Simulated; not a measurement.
# CF (chair-type functionalised monolayer): G0W0 under other settings

A base run on CF (chair-type functionalised monolayer), then changed inputs.

Method: G0W0 on PBE, plane waves, PAW; PAW set soft_1.

This is a report of a sequence of runs, with most program output left out.

In doubt: GW ran without a cut-off Coulomb interaction for the vacuum (step 4), so the values of those runs are not to be relied on.

### 1. Starting point

The cell holds 4 atoms: 2 C and 2 F. Its edges and angles: a = 2.606 Å, b = 2.606 Å, c = 29.700 Å, α = 90.0°, β = 90.0°, γ = 120.0°. Vacuum lies along c.

The structure was relaxed with PBE. The runs that relaxed it are not among those shown. The Coulomb interaction is cut off across the vacuum.

### 2. The base run: 6×6×1 mesh, 212 empty bands, screening to 66 eV, PAW set soft_1 files

Now the one-shot GW correction: screening in the RPA, then the self-energy of the levels asked for. This step takes PAW set soft_1 files.

Contents of input.yaml:

```yaml
crystal:
  lattice:
    - [2.6060243883, 0.0, 0.0]
    - [-1.3030121942, 2.2568833232, 0.0]
    - [0.0, 0.0, 29.7]
  atoms:
    - { symbol: C, position: [0.3333333333, 0.6666666667, 0.5082879052] }
    - { symbol: C, position: [0.6666666667, 0.3333333333, 0.4917120948] }
    - { symbol: F, position: [0.3333333333, 0.6666666667, 0.554508007] }
    - { symbol: F, position: [0.6666666667, 0.3333333333, 0.445491993] }
  periodic: [true, true, false]
kpoints:
  mp_grid: { grid: [6, 6, 1] }
hamiltonian:
  xc: pbe
  pseudopotentials: { kind: paw, paw: { folder: soft_1 } }
scf:
  occupations: { method: fixed }
gw:
  n_empty_bands: 212
  ecut_chi: 66.0
  qp_bands: [v2, c2]
  qp_kpoints: band_edges
  screening: { model: contour_deformation }
```

Command:

```bash
dft run input.yaml --threads 3 --pin off --max-ram 92160MiB --backend cuda --events-out ev --progress --plain --runs-dir out --devices 1 --max-vram 13GiB
```

Elapsed: 10 s, on 1 × NVIDIA H100 80GB HBM3 (shared by 6 runs) with 3 threads of AMD EPYC 7R13 (Zen 3), shared host; peak memory 1.1 GiB.

Numbers from this step:

```
bands summed                                 : 223
plane waves in the screening matrix          : 213
q-points in the mesh                         : 36
G0W0 gap on the mesh                         : 6.690 eV
k of the valence top                         : 0, 0, 0
k of the conduction bottom                   : 0, 0, 0
starting gap on the mesh                     : 3.204 eV
Z at the valence top                         : 0.8294
Z at the conduction bottom                   : 0.8502
least direct G0W0 gap on the computed points : 6.690 eV
```

The gap on the mesh goes from 3.20 eV to 6.69 eV, a correction of +3.49 eV. Between the two edge states, bare exchange in place of the xc potential would open the gap by 10.16 eV, and correlation takes back 6.67 eV.

### 3. Variant: taller cell

The cell differs from the one that the last finished run ended in (c 29.700 → 41.700 Å).

input.yaml, the sections that differ from step 2:

```yaml
crystal:
  lattice:
    - [2.6060243883, 0.0, 0.0]
    - [-1.3030121942, 2.2568833232, 0.0]
    - [0.0, 0.0, 41.7]
  atoms:
    - { symbol: C, position: [0.3333333333, 0.6666666667, 0.5059028965] }
    - { symbol: C, position: [0.6666666667, 0.3333333333, 0.4940971035] }
    - { symbol: F, position: [0.3333333333, 0.6666666667, 0.5388222496] }
    - { symbol: F, position: [0.6666666667, 0.3333333333, 0.4611777504] }
  periodic: [true, true, false]
gw:
  n_empty_bands: 298
  ecut_chi: 66.0
  qp_bands: [v2, c2]
  qp_kpoints: band_edges
  screening: { model: contour_deformation }
# kpoints, hamiltonian, scf: as in step 2
```

The job ended after 35 s (1 × NVIDIA H100 80GB HBM3 (shared by 6 runs) with 3 threads; peak memory 1.3 GiB).

The G0W0 gap on the mesh is 6.690 eV.

Against the base:

```csv
setting,base,variant
empty bands,212,298
cell height (Å),29.7,41.7
```

```csv
quantity,variant,base
starting gap on the mesh,3.204,3.204
G0W0 gap on the mesh,6.690,6.690
least direct G0W0 gap on the computed points,6.690,6.690
Z at the valence top,0.829,0.829
Z at the conduction bottom,0.850,0.850
```

### 4. Variant: repeated sheets, Coulomb interaction not cut

The cell differs from the one that the last finished run ended in (c 41.700 → 11.200 Å).

input.yaml, the sections that differ from step 3:

```yaml
crystal:
  lattice:
    - [2.6060243883, 0.0, 0.0]
    - [-1.3030121942, 2.2568833232, 0.0]
    - [0.0, 0.0, 11.2]
  atoms:
    - { symbol: C, position: [0.3333333333, 0.6666666667, 0.5219777485] }
    - { symbol: C, position: [0.6666666667, 0.3333333333, 0.4780222515] }
    - { symbol: F, position: [0.3333333333, 0.6666666667, 0.6445435542] }
    - { symbol: F, position: [0.6666666667, 0.3333333333, 0.3554564458] }
  periodic: [true, true, true]
gw:
  n_empty_bands: 80
  ecut_chi: 66.0
  qp_bands: [v2, c2]
  qp_kpoints: band_edges
  screening: { model: contour_deformation }
# kpoints, hamiltonian, scf: as in step 3
```

Wall time 11 s (1 × NVIDIA H100 80GB HBM3 (shared by 6 runs) with 3 threads); peak memory 1 GiB; 18 s of CPU time.

Against the base:

```csv
setting,base,variant
empty bands,212,80
cell height (Å),29.7,11.2
Coulomb cut-off,across the vacuum,none
```

```csv
quantity,variant,base
starting gap on the mesh,3.206,3.204
G0W0 gap on the mesh,6.471,6.690
least direct G0W0 gap on the computed points,6.471,6.690
Z at the valence top,0.826,0.829
Z at the conduction bottom,0.846,0.850
```

### 5. Summary of results

| Quantity | Value |
| --- | --- |
| base | 6.69 eV, 10 s |
| taller cell | 6.69 eV, 35 s |
| repeated sheets, Coulomb interaction not cut | 6.47 eV, 11 s |

Taller cell: the gap moves by −0.001 eV and the time by a factor of 3.5. The variant differs from the base in empty bands and cell height together, so the change can't be laid to one of them. Repeated sheets, Coulomb interaction not cut: the gap moves by −0.22 eV; such settings are too crude to quote. The variant differs from the base in empty bands, cell height and Coulomb cut-off together, so the change can't be laid to one of them. All runs here use a coarse mesh and modest cutoffs; they test settings and are not final values. The mesh in the plane is coarse for a sheet; gap and any exciton binding can still move on denser ones.

[Paths, hosts, dates, memory and timing lines, banners, echoed tables and standing remarks are left out of the program output.]

[Logs are printed without paths, hosts, clocks, repeated set-up lines and the standing remarks that a program may print on its own settings, such as how far it seeks lower states.]

[Runs of the session that timed out or met a known fault of the program may be left out.]

[Cells called generated may have been cut or substituted from an entry of the Crystallography Open Database or the Materials Project.]

[Hosts, paths, dates, database ids (printed as entryN), source tags and the programs' standing remarks are cut or masked in the printed files.]
